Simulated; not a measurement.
# Angle-resolved view of BN on SnS2, part 2 of 5

Wanted: the spectral function of BN on SnS2 in each sheet's zone. Spin–orbit coupling is left out of the bands unless a step names it.

DFT, PBEsol, plane-wave PAW, default files, scalar-relativistic (the session's first sound run).

So far, gap on the k-mesh (eV): step 2 (relaxing the atoms) 0.793.

## (3) Effective bands

The supercell folds the bands of 9 small cells together. Projecting each state on the small cell's wave vectors undoes that and gives the initial-state part of what angle-resolved photoemission maps, without matrix elements.

Contents of input.yaml:

```yaml
crystal:
  lattice:
    - [7.428406258, 0.0, 0.0]
    - [-3.714203129, 6.4331885291, 0.0]
    - [0.0, 0.0, 20.272064295]
  atoms:
    - { symbol: "N", position: [0.0556669683, 0.2778257068, 0.6511759459] }
    - { symbol: "N", position: [0.055541072, 0.6110665775, 0.6503747329] }
    - { symbol: "N", position: [0.0555410749, 0.9444589251, 0.6503750861] }
    - { symbol: "N", position: [0.3889124442, 0.2778093178, 0.6539016974] }
    - { symbol: "N", position: [0.3889123989, 0.6110876011, 0.6539020328] }
    - { symbol: "N", position: [0.3889334225, 0.944458928, 0.6503747329] }
    - { symbol: "N", position: [0.7221743074, 0.2778256926, 0.6511752516] }
    - { symbol: "N", position: [0.7221906822, 0.6110875558, 0.6539016974] }
    - { symbol: "N", position: [0.7221742932, 0.9443330317, 0.6511759459] }
    - { symbol: B, position: [0.1668082223, 0.1667390791, 0.6516554666] }
    - { symbol: B, position: [0.1668082231, 0.5000538768, 0.6516553886] }
    - { symbol: B, position: [0.1666717675, 0.8333282325, 0.6501832082] }
    - { symbol: B, position: [0.4999461166, 0.1667390911, 0.6516550542] }
    - { symbol: B, position: [0.5000050731, 0.4999949269, 0.6542432122] }
    - { symbol: B, position: [0.4999461232, 0.8331917769, 0.6516553886] }
    - { symbol: B, position: [0.8333384248, 0.1666615752, 0.6504553231] }
    - { symbol: B, position: [0.8332609089, 0.5000538834, 0.6516550542] }
    - { symbol: B, position: [0.8332609209, 0.8331917777, 0.6516554666] }
    - { symbol: S, position: [0.3328352103, 0.1656686422, 0.4930229468] }
    - { symbol: S, position: [0.3328353076, 0.6671646924, 0.4930228974] }
    - { symbol: S, position: [0.8333339883, 0.1666660117, 0.4931077179] }
    - { symbol: S, position: [0.8343313578, 0.6671647897, 0.4930229468] }
    - { symbol: Sn, position: [0.1665920685, 0.3332950648, 0.4219744555] }
    - { symbol: Sn, position: [0.1666672756, 0.8333327244, 0.4214823398] }
    - { symbol: Sn, position: [0.6667048965, 0.3332951035, 0.4219744974] }
    - { symbol: Sn, position: [0.6667049352, 0.8334079315, 0.4219744555] }
    - { symbol: S, position: [-0.0002653095, 0.0002653095, 0.350507314] }
    - { symbol: S, position: [-0.0002654364, 0.4994674651, 0.3505073258] }
    - { symbol: S, position: [0.5005325349, 0.0002654364, 0.3505073258] }
    - { symbol: S, position: [0.5000006982, 0.4999993018, 0.3507972918] }
kpoints:
  mp_grid: { grid: [6, 6, 1] }
scf:
  occupations: { method: fermi_dirac, width: 0.02 }
  n_extra_bands: 24
hamiltonian:
  xc: pbesol
  pseudopotentials: { kind: paw }
output:
  forces: true
  write_potential: true
  volumetric_format: []
  dos:
    projected:
      site_lists:
        upper: [0, 1, 2, 3, 4, 5, 6, 7, 8, 9, 10, 11, 12, 13, 14, 15, 16, 17]
        lower: [18, 19, 20, 21, 22, 23, 24, 25, 26, 27, 28, 29]
    de: 0.05
    e_range: [-30, 12]
    method: { smearing: { sigma: 0.12, scheme: gaussian } }
  eigenstates:
    kpoints:
      - [0.0, 0.0, 0.0]
      - [-0.0625, -0.0625, 0.0]
      - [-0.125, -0.125, 0.0]
      - [-0.1875, -0.1875, 0.0]
      - [-0.25, -0.25, 0.0]
      - [-0.3125, -0.3125, 0.0]
      # [... 29 more points ...]
      - [0.125, -0.25, 0.0]
      - [0.0625, -0.125, 0.0]
    e_range: [-6.0, 4.0]
    unfold:
      supercell_matrix: [[3, 0, 0], [0, 3, 0], [0, 0, 1]]
      layers: { axis: 3, edges: [0.015397, 0.572379, 0.989544] }
efield:
  axis: 3
  dipole_correction: true
```

The run is started by

```bash
$ dft run input.yaml --threads 4 --pin off --max-ram 14336MiB --backend cpu --events-out ev --progress --plain --runs-dir out
```

Numbers of over 12 decimals in the logs are rounded to 6 here.

The log of the run:

```text
Warning: the atoms were moved onto the symmetric positions of the space group found under crystal.symmetry.tolerance 1.0e-5 (fractional; no operation is sought that the atoms, as they stand in a round, miss by more than twice it, and no atom is moved by as much as it), and the run uses the moved positions. Before a round's move an operation carried an atom to 6.19e-5 Å from where it should land, the largest such dist [...]
[...]
Crystal: 30 atoms, lattice volume = 968.768 Å³
Basis set: ecut = 420 eV, 18895 PW (Γ), exchange–correlation on 100×100×288 points (8 copies of the dense FFT grid, shifted against one another)
Bands: 112, of which v1, the nominal top of the filled ones, is band 88 counted from 1 (87 counted from 0)
Symmetry: 6 space group operations
[...]
k-points: 7 of 36 (time reversal used)
[...]
SCF iter   1: F=—  HF=-35687.007443 eV  |F-HF|=—  |Δ(HF+E_count)|=         —  Δρ=4.65e-3  dr2=3.57e-1  ethr=1.77e-3  p=0.214 e·Å  D=4.00e-2 V/Å  ΔV_dip=-0.81 eV  dr2_dipole=1.73e-4  V_vac-E_F(+/−)=4.92/5.71 eV  ⟨swp⟩=8.9  Hψ=4189  notcnv=0  defer=58
[...]
SCF iter   9: F=-35686.901361 eV  HF=-35686.901361 eV  |F-HF|=3.74e-8  |Δ(HF+E_count)|=   6.94e-7  Δρ=1.49e-6  dr2=1.90e-8  ethr=5.68e-11  p=0.061 e·Å  D=1.14e-2 V/Å  ΔV_dip=-0.23 eV  dr2_dipole=7.02e-13  V_vac-E_F(+/−)=5.49/5.72 eV  ⟨swp⟩=24.6  Hψ=7822  notcnv=0
SCF 1 converged in 9 iterations: F = -35686.901361 eV  dr2 = 1.90e-8
[...]
NSCF: frozen V_eff on 37 k-points
efield: sawtooth ramp at fractional position 0.9524 (kept from the solve that this one continues, or follows in the run), width 0.1000; the density the first Hamiltonian is built on has a dipole p = 0.061 e·Å; the dipole correction subtracts the counter field D = 1.14e-2 V/Å, which shifts the + side's vacuum level by -0.23 eV against the − side's; the planar-averaged density in the ramp window peaks in size at 6.8e-7 e/Å³
[...]
SCF converged after 9 iterations
Free energy (F): -35686.901361 eV
[...]
Internal energy: -35686.901361 eV  (E = F + TS)
E sigma→0 (E₀):  -35686.901361 eV
Fermi energy:    -0.174632 eV
Dipole field:    D = 0.011354 V/Å  (p = 0.060785 e·Å, saw-weighted, corrected)
Work function:   Φ+ = 5.4876 eV   Φ− = 5.7178 eV
[...]
--- Forces (eV/Å), atoms counted from 1 ---
  atom   1  N      0.00041388     0.00023896     0.02464282
  atom   2  N     -0.00000000     0.00488539     0.02112836
  atom   3  N      0.00423087    -0.00244270     0.02112836
  atom   4  N     -0.00000000    -0.00022998     0.02525546
  atom   5  N     -0.00019916     0.00011499     0.02525546
  atom   6  N     -0.00423087    -0.00244270     0.02112836
  atom   7  N     -0.00041388     0.00023896     0.02464282
  atom   8  N      0.00019916     0.00011499     0.02525546
  atom   9  N     -0.00000000    -0.00047791     0.02464282
  atom  10  B     -0.00076195     0.00091541     0.02955365
  atom  11  B      0.00041179    -0.00111757     0.02955365
  atom  12  B      0.00000000     0.00000000     0.03286027
  atom  13  B      0.00076195     0.00091541     0.02955365
  atom  14  B      0.00000000     0.00000000     0.03930835
  atom  15  B      0.00117374     0.00020216     0.02955365
  atom  16  B      0.00000000     0.00000000     0.02255766
  atom  17  B     -0.00041179    -0.00111757     0.02955365
  atom  18  B     -0.00117374     0.00020216     0.02955365
  atom  19  S      0.00000000    -0.00140713    -0.01383822
  atom  20  S     -0.00121861     0.00070356    -0.01383822
  atom  21  S      0.00000000     0.00000000    -0.00938100
  atom  22  S      0.00121861     0.00070356    -0.01383822
  atom  23  Sn     0.00072429     0.00041817    -0.05569272
  atom  24  Sn    -0.00000000    -0.00000000    -0.05544293
  atom  25  Sn    -0.00072429     0.00041817    -0.05569272
  atom  26  Sn    -0.00000000    -0.00083634    -0.05569272
  atom  27  S     -0.00019825     0.00011446    -0.05255388
  atom  28  S     -0.00000000    -0.00022892    -0.05255388
  atom  29  S      0.00019825     0.00011446    -0.05255388
  atom  30  S     -0.00000000    -0.00000000    -0.05401762
  max |Σ_I F_I| component: 3.21e-5 eV/Å
--- Band table (eV; the first three rows and the last of 7) ---
  k-point 0: bands = [... 84 lower, -1.5109, -1.5109, -0.5668, -0.5668, 0.2226, 0.2226, 0.2337, 0.9230, ... 20 higher]
  k-point 1: bands = [... 84 lower, -1.5673, -1.4221, -0.7219, -0.7168, 0.3511, 0.5218, 0.5313, 1.2325, ... 20 higher]
  k-point 2: bands = [... 84 lower, -1.4993, -1.3770, -1.1051, -1.0917, 0.6963, 1.1047, 1.1163, 1.4760, ... 20 higher]
  k-point 6: bands = [... 84 lower, -1.5323, -1.3381, -1.2601, -1.2582, 1.4226, 1.4655, 1.4749, 1.5014, ... 20 higher]
```

Run time: 3.6 min. Hardware: 4 threads of Arm Neoverse V2, shared host; peak memory 4.3 GiB; 15 min of CPU time.

This step gave:

```yaml
free_energy: -35686.9014 eV
fermi_energy: -0.1746 eV
symmetry_operations: 6
gap_on_the_k_mesh: 0.7894 eV
zero_of_energy: valence-band maximum
share_of_occupied_states_in_no_projected_shell: 0.0056 of the occupied states in the window
upper_vacuum_level_less_the_lowest_empty_level_kohn_sham_affinity: 5.090 eV
ionisation_potential_lower_face: 6.110 eV
```

A(k,E), total over k along the path and E. Zero: valence-band maximum.

Values in eV⁻¹, 12 rows by 16 columns, each cell a mean:
```
0.1 0.5 0.7 0.4 0.4 0.3 0.2 0.2 0.3 0.3 0.1 0.3 0.8 0.8 0.4 0.1
0.4 0.5 0.0 0.0 0.0 0.2 0.2 0.2 0.1 0.2 0.2 0.4 0.2 0.0 0.3 0.4
0.5 0.0 0.0 0.0 0.0 0.0 0.2 0.1 0.0 0.0 0.3 0.1 0.0 0.0 0.0 0.5
1.4 0.3 0.0 0.0 0.0 0.0 0.0 0.0 0.0 0.0 0.0 0.0 0.0 0.1 0.6 1.4
0.6 1.2 0.4 0.5 0.3 0.2 0.2 0.2 0.2 0.2 0.3 0.3 1.0 1.4 1.3 0.6
1.8 1.8 1.3 0.7 0.8 1.4 3.7 2.8 0.9 0.8 1.3 1.6 1.2 1.2 1.6 1.8
0.1 0.2 1.1 0.5 0.5 1.9 0.5 1.4 1.4 0.3 0.2 1.2 0.6 0.9 0.2 0.1
0.4 0.5 0.7 0.4 0.9 1.0 0.1 0.3 1.5 1.5 1.2 1.0 0.7 0.2 0.5 0.4
1.7 0.9 0.4 1.3 1.5 0.4 0.1 0.1 0.6 1.1 1.3 0.3 0.4 0.6 1.3 1.8
0.2 0.6 0.5 1.6 1.2 0.1 0.0 0.0 0.7 1.0 1.3 1.3 1.3 1.1 0.3 0.1
0.0 0.3 1.0 1.2 1.5 0.2 0.0 0.1 0.4 1.5 0.1 0.8 1.6 1.0 0.3 0.0
0.1 0.1 0.7 0.6 0.6 1.3 1.4 1.3 1.1 0.9 0.7 0.5 0.2 0.7 0.1 0.1
```
Columns: k along the path (Å⁻¹) from 0 to 4.00; rows upwards: E (eV) from -5.31 to 2.11.

A(k,E), top over k along the path and E. Zero: valence-band maximum.

Values in eV⁻¹, 12 rows by 16 columns, each cell a mean:
```
0.0 0.0 0.0 0.0 0.0 0.0 0.0 0.0 0.0 0.0 0.0 0.0 0.0 0.0 0.0 0.0
0.0 0.0 0.0 0.0 0.0 0.0 0.0 0.0 0.0 0.0 0.0 0.0 0.0 0.0 0.0 0.0
0.0 0.0 0.0 0.0 0.0 0.0 0.0 0.0 0.0 0.0 0.0 0.0 0.0 0.0 0.0 0.1
1.3 0.3 0.0 0.0 0.0 0.0 0.0 0.0 0.0 0.0 0.0 0.0 0.0 0.0 0.5 1.4
0.1 0.8 0.1 0.0 0.0 0.0 0.1 0.1 0.0 0.0 0.0 0.1 0.8 1.2 0.9 0.1
0.0 0.5 0.2 0.0 0.0 0.5 2.7 1.8 0.1 0.0 0.1 0.7 0.6 0.3 0.1 0.0
0.0 0.0 0.6 0.0 0.2 1.8 0.4 1.2 1.2 0.0 0.1 0.6 0.0 0.0 0.0 0.0
0.0 0.0 0.6 0.1 0.8 0.7 0.0 0.1 1.1 0.8 0.7 0.2 0.0 0.0 0.0 0.0
0.0 0.0 0.2 1.1 1.1 0.1 0.0 0.0 0.4 0.9 1.0 0.0 0.0 0.0 0.0 0.0
0.0 0.0 0.0 1.2 0.7 0.0 0.0 0.0 0.5 0.8 1.2 1.1 0.3 0.0 0.0 0.0
0.0 0.0 0.2 0.6 1.3 0.1 0.0 0.0 0.3 1.1 0.0 0.4 1.3 0.7 0.0 0.0
0.0 0.0 0.7 0.5 0.5 1.1 0.8 0.9 1.0 0.7 0.0 0.0 0.0 0.6 0.0 0.0
```
Columns: k along the path (Å⁻¹) from 0 to 4.00; rows upwards: E (eV) from -5.31 to 2.11.

A(k,E), bottom over k along the path and E. Zero: valence-band maximum.

Values in eV⁻¹, 12 rows by 16 columns, each cell a mean:
```
0.06 0.51 0.71 0.41 0.35 0.24 0.19 0.23 0.31 0.30 0.13 0.26 0.82 0.75 0.44 0.07
0.37 0.49 0.02 0.02 0.01 0.15 0.23 0.21 0.07 0.22 0.19 0.42 0.16 0.02 0.28 0.37
0.47 0.03 0.01 0.01 0.01 0.01 0.17 0.07 0.01 0.04 0.33 0.11 0.01 0.01 0.02 0.43
0.06 0.03 0.02 0.02 0.02 0.01 0.02 0.01 0.01 0.02 0.03 0.02 0.01 0.02 0.03 0.06
0.52 0.46 0.31 0.51 0.30 0.15 0.09 0.10 0.17 0.21 0.32 0.18 0.16 0.24 0.44 0.53
1.74 1.32 1.10 0.67 0.71 0.91 1.00 0.99 0.80 0.80 1.27 0.97 0.53 0.89 1.58 1.79
0.12 0.13 0.50 0.40 0.33 0.15 0.11 0.18 0.25 0.22 0.16 0.60 0.53 0.89 0.15 0.12
0.36 0.46 0.15 0.28 0.11 0.31 0.11 0.18 0.40 0.66 0.49 0.80 0.70 0.16 0.50 0.36
1.67 0.92 0.24 0.20 0.44 0.26 0.09 0.09 0.24 0.15 0.29 0.21 0.37 0.55 1.34 1.75
0.19 0.63 0.51 0.47 0.47 0.06 0.01 0.03 0.26 0.17 0.05 0.15 1.07 1.07 0.32 0.12
0.02 0.29 0.78 0.57 0.25 0.12 0.02 0.05 0.14 0.37 0.04 0.36 0.30 0.26 0.26 0.02
0.10 0.05 0.03 0.06 0.03 0.20 0.60 0.46 0.09 0.23 0.67 0.48 0.13 0.05 0.06 0.10
```
Columns: k along the path (Å⁻¹) from 0 to 4.00; rows upwards: E (eV) from -5.31 to 2.11.

Peaks of A(k,E) at the labelled points: for each region the eleven nearest the zero at most, each over 6 % of that point's highest, and the highest may be left out; weight and spread sum the levels within three half widths or 0.3 eV, so near peaks share levels. Peaks of the spectral function, the first 40 of 48 rows:

| point | weight on | E (eV) | A (1/eV) | weight near the peak | rms spread of levels (eV) |
| --- | --- | --- | --- | --- | --- |
| K | total | -3.09 | 8.145 | 1.327 | 0.011 |
| K | total | -2.39 | 0.963 | 0.146 | 0.001 |
| K | total | -1.33 | 0.77 | 1.14 | 0.077 |
| K | total | -1.03 | 8.247 | 1.51 | 0.029 |
| K | total | -0.01 | 6.148 | 0.983 | 0 |
| K | total | 0.79 | 3.257 | 0.512 | 0.005 |
| K | top | -0.01 | 6.023 | 0.969 | 0 |
| K | bottom | -3.09 | 8.121 | 1.322 | 0.01 |
| K | bottom | -2.39 | 0.942 | 0.144 | 0.001 |
| K | bottom | -1.33 | 0.757 | 1.124 | 0.078 |
| K | bottom | -1.03 | 8.142 | 1.492 | 0.029 |
| K | bottom | 0.79 | 3.229 | 0.511 | 0.005 |
| Γ | total | -5.13 | 4.988 | 0.9 | 0.038 |
| Γ | total | -1.27 | 13.37 | 2.709 | 0.058 |
| Γ | total | 0.79 | 1.21 | 0.189 | 0.005 |
| Γ | total | 1.49 | 1.575 | 0.246 | 0 |
| Γ | top | -5.13 | 2.885 | 0.469 | 0.003 |
| Γ | top | -1.27 | 12.43 | 2.024 | 0.011 |
| Γ | bottom | -5.13 | 2.103 | 0.431 | 0.05 |
| Γ | bottom | -3.07 | 0.343 | 0.061 | 0.021 |
| Γ | bottom | -2.39 | 0.357 | 0.056 | 0.001 |
| Γ | bottom | -1.35 | 3.559 | 0.661 | 0.097 |
| Γ | bottom | -1.07 | 0.788 | 0.703 | 0.123 |
| Γ | bottom | 0.79 | 1.201 | 0.189 | 0.005 |
| Γ | bottom | 1.49 | 1.429 | 0.223 | 0 |
| M | total | -4.83 | 0.669 | 0.175 | 0.12 |
| M | total | -4.59 | 0.663 | 0.175 | 0.12 |
| M | total | -4.19 | 6.411 | 1.039 | 0.042 |
| M | total | -3.73 | 5.931 | 0.964 | 0.049 |
| M | total | -2.37 | 4.43 | 0.71 | 0.011 |
| M | total | -1.61 | 0.649 | 0.113 | 0.126 |
| M | total | -1.25 | 2.485 | 0.519 | 0.047 |
| M | total | -0.89 | 5.25 | 1.036 | 0.108 |
| M | total | 1.73 | 3.25 | 0.69 | 0.1 |
| M | total | 1.97 | 1.039 | 0.69 | 0.1 |
| M | top | -4.19 | 6.31 | 0.997 | 0.005 |
| M | top | -1.25 | 1.313 | 0.213 | 0.039 |
| M | top | -0.89 | 4.884 | 0.793 | 0.042 |
| M | bottom | -4.83 | 0.621 | 0.173 | 0.12 |
| M | bottom | -4.59 | 0.565 | 0.173 | 0.12 |

The DOS has structure finer than the step of the table below, so its rows give means over 1 eV, whole bins alone (the curve runs from -23.4 to 5.92 eV). Peaks (eV: height): total -21.4: 157, -11.7: 22.8, -1.0: 30.6, 5.5: 29.6; N 2p -4.6: 7.95, -4.0: 8.26, -3.2: 6.63, -2.7: 7.24; S 3p -4.6: 6.25, -2.6: 8.24, -1.0: 24.4, 2.0: 6.69; B 2p -14.7: 4.48, -4.6: 3.83, 4.8: 7.64, 5.4: 4.08; S 3s -11.7: 19.8.

Table of DOS by E, zero at the valence-band maximum; means over each step; 7 of 10 lines; values in states/eV/cell:

| E (eV) | total | N 2p | S 3p | B 2p | S 3s | Sn 5p | Sn 5s |
| --- | --- | --- | --- | --- | --- | --- | --- |
| -22 | 6.73 | 0 | 0.0274 | 7.1e-5 | 0.0303 | 0.00276 | 4.6e-4 |
| -21 | 33.3 | 0 | 0.0837 | 1.6e-4 | 0.0514 | 0.00968 | 0.00120 |
| -20 | 0 | 0 | 0 | 0 | 0 | 0 | 0 |
| -19 | 0 | 0 | 0 | 0 | 0 | 0 | 0 |
| -18 | 1.09 | 0.0141 | 2.1e-4 | 0.0716 | 8.9e-5 | 1.3e-4 | 7.2e-6 |
| -17 | 3.55 | 0.141 | 1.6e-4 | 0.707 | 1.4e-4 | 1.3e-4 | 1.5e-5 |
| -16 | 4.04 | 0.207 | 6.2e-5 | 1.20 | 1.3e-4 | 6.7e-5 | 6.2e-6 |
| -15 | 6.41 | 0.176 | 1.2e-4 | 2.31 | 3.7e-4 | 1.0e-4 | 1.3e-5 |
| -14 | 4.65 | 0.0249 | 0.0819 | 1.15 | 1.01 | 0.164 | 0.468 |
| -13 | 3.45 | 6.7e-4 | 0.135 | 0.00665 | 2.15 | 0.674 | 0.465 |
| -12 | 10.5 | 0.00324 | 0.0941 | 0.0235 | 8.56 | 1.55 | 0.212 |
| -11 | 0.272 | 8.4e-5 | 0.00166 | 5.3e-4 | 0.238 | 0.0229 | 0.00502 |
| -10 | 0 | 0 | 0 | 0 | 0 | 0 | 0 |
| -9 | 3.04 | 2.05 | 0.00133 | 0.354 | 3.5e-4 | 1.7e-4 | 3.7e-4 |
| -8 | 6.62 | 3.40 | 0.478 | 1.04 | 0.0703 | 0.00144 | 0.737 |
| -7 | 7.39 | 2.32 | 1.40 | 0.510 | 0.476 | 0.0247 | 1.91 |
| -6 | 7.38 | 3.15 | 0.948 | 0.999 | 0.606 | 0.0102 | 0.890 |
| -5 | 12.4 | 5.03 | 2.62 | 2.31 | 0.332 | 1.23 | 0.114 |
| -4 | 14.1 | 5.76 | 3.55 | 2.68 | 0.254 | 1.41 | 0.0269 |
| -3 | 16.3 | 4.84 | 6.76 | 2.05 | 0.316 | 1.97 | 0.0610 |
| -2 | 12.4 | 4.35 | 5.53 | 1.49 | 0.124 | 0.731 | 0.0347 |
| -1 | 20.7 | 4.81 | 14.4 | 0.948 | 0.0632 | 0.166 | 0.0216 |
| 0 | 1.64 | 1.45 | 0.0878 | 0.0897 | 0.00136 | 0.00202 | 0.00123 |
| 1 | 2.29 | 0.0129 | 1.23 | 0.00348 | 0.0243 | 0.0552 | 0.795 |
| 2 | 5.71 | 0.0225 | 3.24 | 0.0130 | 0.0719 | 0.143 | 1.99 |
| 3 | 0.399 | 1.7e-4 | 0.0253 | 3.9e-4 | 0.0817 | 0.250 | 4.5e-5 |
| 4 | 5.13 | 0.0214 | 0.870 | 0.105 | 0.583 | 2.97 | 0.0246 |
| 5 | 14.8 | 0.668 | 1.98 | 4.61 | 0.420 | 4.59 | 0.0140 |

Simulated valence spectra by photon energy, shown to 13 eV, since a deeper line would dwarf them at some energies; the 100 % can be that line's tail at the edge; this run's widths, added to any smearing of the DOS itself: Gaussian 0.1 eV, Lorentzian 0.2 eV plus 0.05 an eV of depth. Table of intensity by binding energy, zero at the valence-band maximum; values in % of the maximum within 13 eV:

| binding energy (eV) | 21.2 eV | 60 eV | 1486.7 eV | 5414.7 eV | 8047.8 eV |
| --- | --- | --- | --- | --- | --- |
| -1.0 | 2.45 | 3.20 | 1.90 | 0.973 | 0.844 |
| -0.5 | 4.23 | 5.33 | 2.46 | 1.20 | 1.03 |
| 0.0 | 18.3 | 24.1 | 4.20 | 1.76 | 1.47 |
| 0.5 | 48.7 | 59.8 | 12.4 | 4.24 | 3.30 |
| 1.0 | 96.8 | 90.4 | 57.5 | 17.7 | 12.9 |
| 1.5 | 81.4 | 82.2 | 39.2 | 14.1 | 11.2 |
| 2.0 | 70.9 | 79.2 | 24.4 | 12.5 | 11.0 |
| 2.5 | 72.9 | 76.5 | 34.8 | 20.9 | 19.1 |
| 3.0 | 71.5 | 75.0 | 35.8 | 23.4 | 21.8 |
| 3.5 | 74.6 | 81.4 | 31.7 | 21.7 | 20.4 |
| 4.0 | 87.0 | 99.4 | 29.7 | 20.7 | 19.6 |
| 4.5 | 81.3 | 93.0 | 30.5 | 22.2 | 21.2 |
| 5.0 | 66.3 | 79.1 | 26.0 | 21.2 | 21.3 |
| 5.5 | 46.1 | 60.2 | 18.1 | 16.7 | 17.9 |
| 6.0 | 39.2 | 52.9 | 26.7 | 29.5 | 33.3 |
| 6.5 | 35.6 | 49.8 | 26.7 | 31.2 | 36.0 |
| 7.0 | 33.1 | 46.8 | 30.8 | 38.8 | 45.8 |
| 7.5 | 32.3 | 45.3 | 32.9 | 43.6 | 52.1 |
| 8.0 | 37.5 | 53.1 | 16.7 | 17.6 | 20.1 |
| 8.5 | 37.9 | 54.5 | 11.7 | 9.17 | 9.57 |
| 9.0 | 22.5 | 33.9 | 9.59 | 7.18 | 7.17 |
| 9.5 | 7.88 | 13.4 | 8.81 | 7.03 | 6.93 |
| 10.0 | 3.82 | 8.15 | 10.5 | 8.79 | 8.62 |
| 10.5 | 2.39 | 7.07 | 15.3 | 13.6 | 13.3 |
| 11.0 | - | 8.32 | 29.5 | 27.8 | 27.6 |
| 11.5 | - | 14.5 | 76.8 | 76.1 | 76.0 |
| 12.0 | - | 16.8 | 94.5 | 94.6 | 94.7 |
| 12.5 | - | 13.9 | 68.6 | 68.9 | 69.4 |

Maxima picked by a test of local sharpness, so broad peaks and shoulders can be missing; peaks within 0.45 eV of a curve's cut are left out. Valence peaks, by row, the first 40 of 43 rows:

| photon energy (eV) | binding energy (eV) | height (% of the maximum within 13 eV) | main shell | its share (%) |
| --- | --- | --- | --- | --- |
| 21.2 | 8.258 | 40.69 | N 2p | 78.84 |
| 21.2 | 6.908 | 33.6 | N 2p | 74.01 |
| 21.2 | 4.608 | 82.87 | N 2p | 64.5 |
| 21.2 | 3.958 | 87.55 | N 2p | 65.82 |
| 21.2 | 3.258 | 79.62 | N 2p | 60.12 |
| 21.2 | 2.658 | 80.03 | N 2p | 59.59 |
| 21.2 | 1.958 | 71.15 | N 2p | 64.89 |
| 21.2 | 1.158 | 100 | S 3p | 46.97 |
| 60 | 21.41 | 438.2 | Sn 4d | 99.74 |
| 60 | 14.76 | 43.94 | N 2s | 67.09 |
| 60 | 11.81 | 17.52 | S 3s | 60.36 |
| 60 | 8.258 | 57.59 | N 2p | 79.75 |
| 60 | 6.908 | 47.54 | N 2p | 74.88 |
| 60 | 6.308 | 52.18 | N 2p | 76.84 |
| 60 | 4.608 | 94.78 | N 2p | 80.7 |
| 60 | 3.958 | 100 | N 2p | 82.46 |
| 60 | 3.258 | 85.4 | N 2p | 80.21 |
| 60 | 2.658 | 85.12 | N 2p | 80.17 |
| 60 | 2.008 | 79.49 | N 2p | 83.73 |
| 60 | 1.208 | 93.37 | N 2p | 71.24 |
| 1487 | 21.41 | 877.6 | Sn 4d | 99.8 |
| 1487 | 14.51 | 46.16 | N 2s | 60.4 |
| 1487 | 11.81 | 100 | S 3s | 84.99 |
| 1487 | 7.358 | 34.49 | Sn 5s | 50.48 |
| 1487 | 5.958 | 26.81 | S 3s | 34.4 |
| 1487 | 4.658 | 32.45 | S 3p | 34.2 |
| 1487 | 3.908 | 30.2 | S 3p | 39.15 |
| 1487 | 2.658 | 36.55 | S 3p | 52.62 |
| 1487 | 1.108 | 59.76 | S 3p | 84.52 |
| 5415 | 21.41 | 336.9 | Sn 4d | 99.58 |
| 5415 | 11.81 | 100 | S 3s | 86.75 |
| 5415 | 7.358 | 45.81 | Sn 5s | 77.08 |
| 5415 | 4.708 | 24.18 | Sn 5p | 45.74 |
| 5415 | 3.908 | 20.86 | Sn 5p | 48.31 |
| 5415 | 3.258 | 23.88 | Sn 5p | 51.45 |
| 5415 | 1.158 | 18.93 | S 3p | 66.32 |
| 8048 | 21.41 | 223.4 | Sn 4d | 99.39 |
| 8048 | 11.81 | 100 | S 3s | 86.73 |
| 8048 | 7.358 | 54.78 | Sn 5s | 82.57 |
| 8048 | 4.708 | 23.41 | Sn 5p | 47.12 |

[end of part 2 of 5]

[Logs are printed without paths, hosts, clocks, repeated set-up lines and the standing remarks that a program may print on its own settings, such as how far it seeks lower states.]

[Hosts, paths, dates, database ids (printed as entryN), source tags and the programs' standing remarks are cut or masked in the printed files.]

[Maps of the electrostatic potential energy from the program leave out the sawtooth potential of an applied field or a dipole correction, so their vacuum need not be flat; work functions include it.]
